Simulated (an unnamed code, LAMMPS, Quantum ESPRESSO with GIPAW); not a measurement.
# 29Si and 27Al NMR of a model of silicon aluminium oxynitride glass, part 3 of 3

LAMMPS, the unnamed code and Quantum ESPRESSO with GIPAW; PBE.

So far. Step 3 (Field gradients): Electrostatic potential energy in the ac plane at fractional y = 0.731, with atoms of Si and Al and Ca and O within 0.2 Å of it. With pseudopotentials it is smooth inside the atoms' cores, unlike the true potential.

### 5. GIPAW: job nmr

Level of this step: DFT, PBE, plane-wave PAW (pslibrary 1.0.0 recipes), scalar-relativistic, GIPAW shieldings (Quantum ESPRESSO with GIPAW).

Linear response to a magnetic field of long wavelength gives the induced current, and from it the shielding tensor of every atom at once.

Input file nmr.in:

```
&inputgipaw
  job = 'nmr'
  prefix = 'x'
  tmp_dir = './tmp/'
  restart_mode = 'from_scratch'
  verbosity = 'low'
  q_gipaw = 0.01
  spline_ps = .true.
  conv_threshold = 1.0d-12
  use_nmr_macroscopic_shape = .false.
  pawproj(1) = .true.
  pawproj(2) = .true.
  pawproj(3) = .true.
  pawproj(4) = .true.
  pawproj(5) = .true.
/
```

On the command line:

```sh
> mpirun -np 4 gipaw.x -in nmr.in > nmr.out
```

Log:

```text
[banner, memory and clock lines left out]
[a note of our patched build left out]

     Parallelizing q-star over 1 images

     IMPORTANT: XC functional enforced from input :
     Exchange-correlation= PBE
                           (   1   4   3   4   0   0   0)
     Any further DFT definition will be discarded
     Please, verify this is what you really want

     Check: negative core charge=   -0.000004
[...]
projs nearly linearly dependent: l=0  n1,n2= 1, 2  s=  0.99170024
[...]
alpha_pv=     78.4902 eV

     spline_ps is .false., expect some extrapolation errors

     q-space interpolation up to    60.00 Rydberg

     GIPAW job: nmr
     NMR macroscopic correction: no
[...]
Computing the magnetic susceptibility     isolve=0    ethr=  0.1000E-11
     Starting from scratch
     k-point #    1 of     4      pool #  1
[...]
End of magnetic susceptibility calculation

     f-sum rule (1st term):
          -148.3419          0.0065          0.0084
             0.0072       -148.3255         -0.0038
             0.0104         -0.0033       -148.3397

     f-sum rule (2nd term):
            -3.4840         -0.0072         -0.0070
            -0.0072         -3.4912         -0.0011
            -0.0078         -0.0016         -3.4645

     f-sum rule (should be  -151.8617):
          -151.8259         -0.0008          0.0014
             0.0000       -151.8168         -0.0049
             0.0025         -0.0049       -151.8041

[... susceptibilities left out ...]
     Contributions to the NMR chemical shifts: -------------------------------

     Macroscopic shape contribution in ppm:                    0.00
             0.0000          0.0000          0.0000
             0.0000          0.0000          0.0000
             0.0000          0.0000          0.0000

     Core contribution in ppm:

     Atom  1  Si  pos: (  0.917413  0.024410  0.460772)  core sigma:         837.79
     Atom  2  Si  pos: (  0.265916  0.696921  0.792763)  core sigma:         837.79
     Atom  3  Si  pos: (  0.178784  0.315042  0.287236)  core sigma:         837.79
     Atom  4  Si  pos: (  0.321395  0.057299  0.561102)  core sigma:         837.79
     Atom  5  Si  pos: (  0.487583  0.450935  0.525726)  core sigma:         837.79
     Atom  6  Al  pos: (  0.847282  0.594465  0.270103)  core sigma:         766.76
     Atom  7  Al  pos: (  0.228317  0.722537  0.304217)  core sigma:         766.76
     Atom  8  Ca  pos: (  0.549562  0.947198  0.113632)  core sigma:        1265.05
     Atom  9  Ca  pos: (  0.061499  0.214986  0.834092)  core sigma:        1265.05
     Atom 10  Ca  pos: (  0.837120  0.690007  0.704497)  core sigma:        1265.05
     Atom 11  Ca  pos: (  0.487937  0.461463  0.056527)  core sigma:        1265.05
     Atom 12  O   pos: (  0.465116  0.584057  0.715201)  core sigma:         271.07
     Atom 13  O   pos: (  0.401623  0.885421  0.380020)  core sigma:         271.07
     Atom 14  O   pos: (  0.999589  0.411000  0.202727)  core sigma:         271.07
     Atom 15  O   pos: (  0.302928  0.720977  0.066323)  core sigma:         271.07
     Atom 16  O   pos: (  0.780087  0.093855  0.297657)  core sigma:         271.07
[...]
Atom 22  O   pos: (  0.695372  0.506164  0.454749)  core sigma:         271.07
     Atom 23  N   pos: (  0.989462  0.769574  0.387618)  core sigma:         235.78
     Atom 24  N   pos: (  0.323811  0.490853  0.364131)  core sigma:         235.78
     Atom 25  N   pos: (  0.124169  0.165043  0.464240)  core sigma:         235.78
     Atom 26  N   pos: (  0.259796  0.918262  0.728619)  core sigma:         235.78

     Bare contribution in ppm:

     Atom  1  Si  pos: (  0.917413  0.024410  0.460772)  bare sigma:         -28.70
[...]
Atom  2  Si  pos: (  0.265916  0.696921  0.792763)  bare sigma:         -27.72
[...]
Atom  2  Si  pos: (  0.265916  0.696921  0.792763)  Total sigma:         400.36
[...]
Si      2    anisotropy:    132.16    eta:    0.4675
[...]
Atom  3  Si  pos: (  0.178784  0.315042  0.287236)  Total sigma:         377.51
[...]
Si      3    anisotropy:    -39.06    eta:    0.5653
[...]
Atom  4  Si  pos: (  0.321395  0.057299  0.561102)  Total sigma:         387.98
[...]
Si      4    anisotropy:     74.50    eta:    0.3303
[...]
Atom  5  Si  pos: (  0.487583  0.450935  0.525726)  Total sigma:         398.73
[...]
Si      5    anisotropy:    -40.04    eta:    0.9895
[...]
Atom  6  Al  pos: (  0.847282  0.594465  0.270103)  Total sigma:         475.90
[...]
Al      6    anisotropy:     58.41    eta:    0.7171
[...]
Atom  7  Al  pos: (  0.228317  0.722537  0.304217)  Total sigma:         469.45
[...]
Al      7    anisotropy:     83.46    eta:    0.3095
[...]
Atom  8  Ca  pos: (  0.549562  0.947198  0.113632)  Total sigma:        1069.56
[...]
Ca      8    anisotropy:    -68.47    eta:    0.8740
[...]
Atom  9  Ca  pos: (  0.061499  0.214986  0.834092)  Total sigma:        1081.73
[...]
Ca      9    anisotropy:     69.38    eta:    0.7906
[...]
Atom 10  Ca  pos: (  0.837120  0.690007  0.704497)  Total sigma:        1028.94
[...]
Ca     10    anisotropy:    112.44    eta:    0.3278
[...]
Atom 11  Ca  pos: (  0.487937  0.461463  0.056527)  Total sigma:         996.45
[...]
Ca     11    anisotropy:    248.63    eta:    0.3474
[...]
Atom 12  O   pos: (  0.465116  0.584057  0.715201)  Total sigma:         140.35
[...]
O      12    anisotropy:     23.13    eta:    0.5031
[...]
Atom 13  O   pos: (  0.401623  0.885421  0.380020)  Total sigma:         132.60
[...]
O      13    anisotropy:     82.64    eta:    0.4746
[...]
Atom 14  O   pos: (  0.999589  0.411000  0.202727)  Total sigma:         155.55
[...]
O      14    anisotropy:    -23.55    eta:    0.3580
[...]
Atom 15  O   pos: (  0.302928  0.720977  0.066323)  Total sigma:         125.11
[...]
O      15    anisotropy:    -59.60    eta:    0.4332
[...]
Atom 16  O   pos: (  0.780087  0.093855  0.297657)  Total sigma:          63.03
[...]
O      16    anisotropy:    162.33    eta:    0.3749
[...]
Atom 17  O   pos: (  0.101729  0.547983  0.759322)  Total sigma:          72.65
[...]
O      17    anisotropy:     86.04    eta:    0.9240
[...]
Atom 18  O   pos: (  0.842344  0.027837  0.679880)  Total sigma:          44.94
[...]
O      18    anisotropy:   -134.50    eta:    0.6077
[...]
Atom 19  O   pos: (  0.296607  0.218958  0.116446)  Total sigma:          45.25
[...]
O      19    anisotropy:   -118.29    eta:    0.5283
[...]
Atom 20  O   pos: (  0.464698  0.236437  0.605417)  Total sigma:         160.88
[...]
O      20    anisotropy:     25.18    eta:    0.4126
[...]
Atom 21  O   pos: (  0.718463  0.660567  0.073763)  Total sigma:          33.94
[...]
O      21    anisotropy:   -103.80    eta:    0.8702
[...]
Atom 22  O   pos: (  0.695372  0.506164  0.454749)  Total sigma:         156.09
[...]
O      22    anisotropy:    -35.94    eta:    0.9282
[...]
Atom 23  N   pos: (  0.989462  0.769574  0.387618)  Total sigma:         149.87
[...]
N      23    anisotropy:     10.59    eta:    0.2718
[...]
Atom 24  N   pos: (  0.323811  0.490853  0.364131)  Total sigma:         142.19
[...]
N      24    anisotropy:    -22.75    eta:    0.4585
[...]
Atom 25  N   pos: (  0.124169  0.165043  0.464240)  Total sigma:         131.90
[...]
N      25    anisotropy:    -12.16    eta:    0.5417
[...]
Atom 26  N   pos: (  0.259796  0.918262  0.728619)  Total sigma:         124.87
[...]
N      26    anisotropy:     17.33    eta:    0.3692
[...]
```

This build of gipaw.x prints that it isn't audited and that its numbers are no references by themselves.

The f-sum rule, a check on cutoff and mesh, is missed by at most 0.058 electrons on its diagonal, or 0.002 an atom.

### 6. NMR parameters atom by atom

A spectrum shows classes of sites and no single atoms, so each atom is labelled by its neighbours.

The shieldings hold no macroscopic shape term. Neighbours count within bond cut-offs, each next neighbour once, also across a shared edge; Qn counts bridges to any network cation, and angles are those at anions between two network cations; modifiers count anions within a fixed reach (Li 2.6, Na and Ca 3.0, Sr 3.2, Ba 3.4, K 3.45 Å to O), and bonds to H stay out of an anion's mean; (×n) marks like atoms. Qn is a tetrahedron with n bridging anions; a number in brackets is a coordination number. C_Q is for 27Al, 17O, 14N and 43Ca.

| atom | surroundings | further | mean bond (Å) | bridge angle (°) | σ_iso (ppm) | span (ppm) | C_Q (MHz) | η_Q |
| --- | --- | --- | --- | --- | --- | --- | --- | --- |
| Si1 | SiN2O2 | next 2 Al, 2 Si (an anion bridges three) | 1.717 | - | 391.2 | 109.9 | - | - |
| Si2 | SiNO3 | next 1 Al, 2 Si | 1.677 | 137 | 400.4 | 152.8 | - | - |
| Si3 | SiN2O2 | next 2 Al, 3 Si (an anion bridges three) | 1.692 | 133 | 377.5 | 46.4 | - | - |
| Si4 | SiN2O2 | next 1 Al, 4 Si (an anion bridges three) | 1.694 | 127 | 388.0 | 82.7 | - | - |
| Si5 | SiNO3 | next 2 Al, 3 Si (an anion bridges three) | 1.670 | 137 | 398.7 | 53.2 | - | - |
| Al6 | Al[4] | NO3; next 1 Al, 3 Si (an anion bridges three) | 1.812 | 141 | 475.9 | 72.4 | -9.10 | 0.70 |
| Al7 | Al[4] | N2O2; next 1 Al, 5 Si (an anion bridges three) | 1.827 | 131 | 469.5 | 92.1 | -11.43 | 0.50 |
| Ca8 | Ca[5] | O5 | 2.374 | - | 1070 | 88 | 4.37 | 0.84 |
| Ca9 | Ca[6] | N2O4 | 2.528 | - | 1082 | 88 | 4.46 | 0.94 |
| Ca10 | Ca[6] | NO5 | 2.476 | - | 1029 | 125 | 2.45 | 0.85 |
| Ca11 | Ca[5] | NO4 | 2.343 | - | 996 | 277 | 8.37 | 0.24 |
| O12 | bridging Si-O-Si | near 2 Ca | 1.718 | 127 | 140.3 | 27.0 | -4.61 | 0.58 |
| O13 | bridging Al-O-Si | near 1 Ca | 1.726 | 112 | 132.6 | 95.7 | -3.24 | 0.90 |
| O14 | bridging Al-O-Si | near 1 Ca | 1.720 | 133 | 155.6 | 26.4 | -3.82 | 0.77 |
| O15 | bridging Al-O-Si | near 2 Ca | 1.736 | 149 | 125.1 | 68.2 | -3.73 | 0.38 |
| O16 | non-bridging Si-O | near 1 Ca | 1.624 | - | 63.0 | 182.6 | -3.76 | 0.35 |
| O17 | non-bridging Si-O | near 2 Ca | 1.623 | - | 72.7 | 112.5 | -3.76 | 0.47 |
| O18 | non-bridging Si-O | near 2 Ca | 1.677 | - | 44.9 | 161.7 | -3.72 | 0.34 |
| O19 | non-bridging Si-O | near 3 Ca | 1.656 | - | 45.2 | 139.1 | -2.74 | 0.69 |
| O20 | bridging Si-O-Si | - | 1.679 | 135 | 160.9 | 28.6 | -5.69 | 0.34 |
| O21 | non-bridging Al-O | near 3 Ca | 1.767 | - | 33.9 | 133.9 | -1.87 | 0.83 |
| O22 | bridging Al-O-Si | near 1 Ca | 1.743 | 149 | 156.1 | 47.1 | -4.44 | 0.47 |
| N23 | N on 3 (AlAlSi) | near 1 Ca | 1.811 | - | 149.9 | 11.6 | -1.21 | 0.85 |
| N24 | N on 3 (AlSiSi) | near 1 Ca | 1.766 | - | 142.2 | 26.2 | -1.40 | 0.85 |
| N25 | N on 3 (SiSiSi) | near 1 Ca | 1.769 | - | 131.9 | 14.4 | -1.79 | 0.18 |
| N26 | bridging Si-N-Si | near 1 Ca | 1.669 | 133 | 124.9 | 19.5 | 1.72 | 0.32 |

Gathered by surroundings (P_Q = |C_Q| (1 + η²/3)^½):

| nucleus | surroundings | atoms | scale | mean (ppm) | range (ppm) | mean P_Q (MHz) |
| --- | --- | --- | --- | --- | --- | --- |
| 29Si | SiN2O2 | 3 | σ_iso | 385.6 | 377.5 to 391.2 | - |
| 29Si | SiNO3 | 2 | σ_iso | 399.5 | 398.7 to 400.4 | - |
| 27Al | Al[4] | 2 | σ_iso | 472.7 | 469.5 to 475.9 | 10.86 |
| 17O | non-bridging Al-O | 1 | σ_iso | 33.9 | - | 2.08 |
| 17O | non-bridging Si-O | 4 | σ_iso | 56.5 | 44.9 to 72.7 | 3.62 |
| 17O | bridging Al-O-Si | 4 | σ_iso | 142.3 | 125.1 to 156.1 | 4.06 |
| 17O | bridging Si-O-Si | 2 | σ_iso | 150.6 | 140.3 to 160.9 | 5.33 |
| 15N | bridging Si-N-Si | 1 | σ_iso | 124.9 | - | - |
| 15N | N on 3 (SiSiSi) | 1 | σ_iso | 131.9 | - | - |
| 15N | N on 3 (AlSiSi) | 1 | σ_iso | 142.2 | - | - |
| 15N | N on 3 (AlAlSi) | 1 | σ_iso | 149.9 | - | - |
| 43Ca | Ca[5] | 2 | σ_iso | 1033 | 996 to 1070 | 6.65 |
| 43Ca | Ca[6] | 2 | σ_iso | 1055 | 1029 to 1082 | 3.91 |

### 7. Summary of results

| Property | Result |
| --- | --- |
| non-bridging anions per network cation | 0.71 |
| 29Si, SiN2O2 | 3 atoms, mean σ_iso 385.6 ppm |
| 29Si, SiNO3 | 2 atoms, mean σ_iso 399.5 ppm |
| 27Al, Al with 4 neighbours | 2 atoms, mean σ_iso 472.7 ppm, mean P_Q 10.86 MHz |
| 17O, non-bridging Al-O | 1 atom, mean σ_iso 33.9 ppm, mean P_Q 2.08 MHz |
| 17O, non-bridging Si-O | 4 atoms, mean σ_iso 56.5 ppm, mean P_Q 3.62 MHz |
| 17O, bridging Al-O-Si | 4 atoms, mean σ_iso 142.3 ppm, mean P_Q 4.06 MHz |
| 17O, bridging Si-O-Si | 2 atoms, mean σ_iso 150.6 ppm, mean P_Q 5.33 MHz |
| 15N, bridging Si-N-Si | 1 atom, mean σ_iso 124.9 ppm |
| 15N, N on 3 (SiSiSi) | 1 atom, mean σ_iso 131.9 ppm |
| 15N, N on 3 (AlSiSi) | 1 atom, mean σ_iso 142.2 ppm |
| 15N, N on 3 (AlAlSi) | 1 atom, mean σ_iso 149.9 ppm |
| 43Ca, Ca with 5 neighbours | 2 atoms, mean σ_iso 1033 ppm, mean P_Q 6.65 MHz |
| 43Ca, Ca with 6 neighbours | 2 atoms, mean σ_iso 1055 ppm, mean P_Q 3.91 MHz |

In words: The 26 atoms fall into 13 classes of surroundings; 29Si covers σ_iso 377.5 to 400.4 ppm over SiN2O2 and SiNO3. Non-bridging oxygens have smaller couplings than bridging ones (mean P_Q 3.3 against 4.5 MHz), as their bonds to the modifiers are more ionic. Al-O-Si bridges have a mean P_Q of 4.1 MHz and Si-O-Si bridges 5.3 MHz, the drop that parts them in ¹⁷O MQMAS. The cell grew by 0.4 % in volume. A cell this small, quenched at 100 K/ps, samples local units but gives no reliable shares of them. Strain and the lack of motion tend to raise the couplings of tetrahedral and modifier sites above measured ones. Non-bridging oxygen on aluminium is rare in real glasses unless modifiers are in large excess, and a fast quench makes more of it. In tests on four oxide crystals this set-up gave field gradients 4 to 9 % above those of a second PAW code at oxygen, and 6 % below at Al in corundum. Semilocal functionals place the empty d states of Ca too low, which deshields neighbouring O and F too much. The k mesh (2×2×2, shifted) is coarse and was not converged for this cell.

[Banner, clock, file and message-heading lines were taken out of the pw.x and gipaw.x logs.]

[Logs are printed without paths, hosts, clocks, repeated set-up lines and the standing remarks that a program may print on its own settings, such as how far it seeks lower states.]

[Hosts, paths, dates, database ids (printed as entryN), source tags and the programs' standing remarks are cut or masked in the printed files.]

[Where a shifted k mesh is named, it is that of the shielding runs; field gradients and relaxations by the unnamed code can have run on the unshifted mesh.]

[This study's Quantum ESPRESSO runs used a patched development version (8.0dev).]
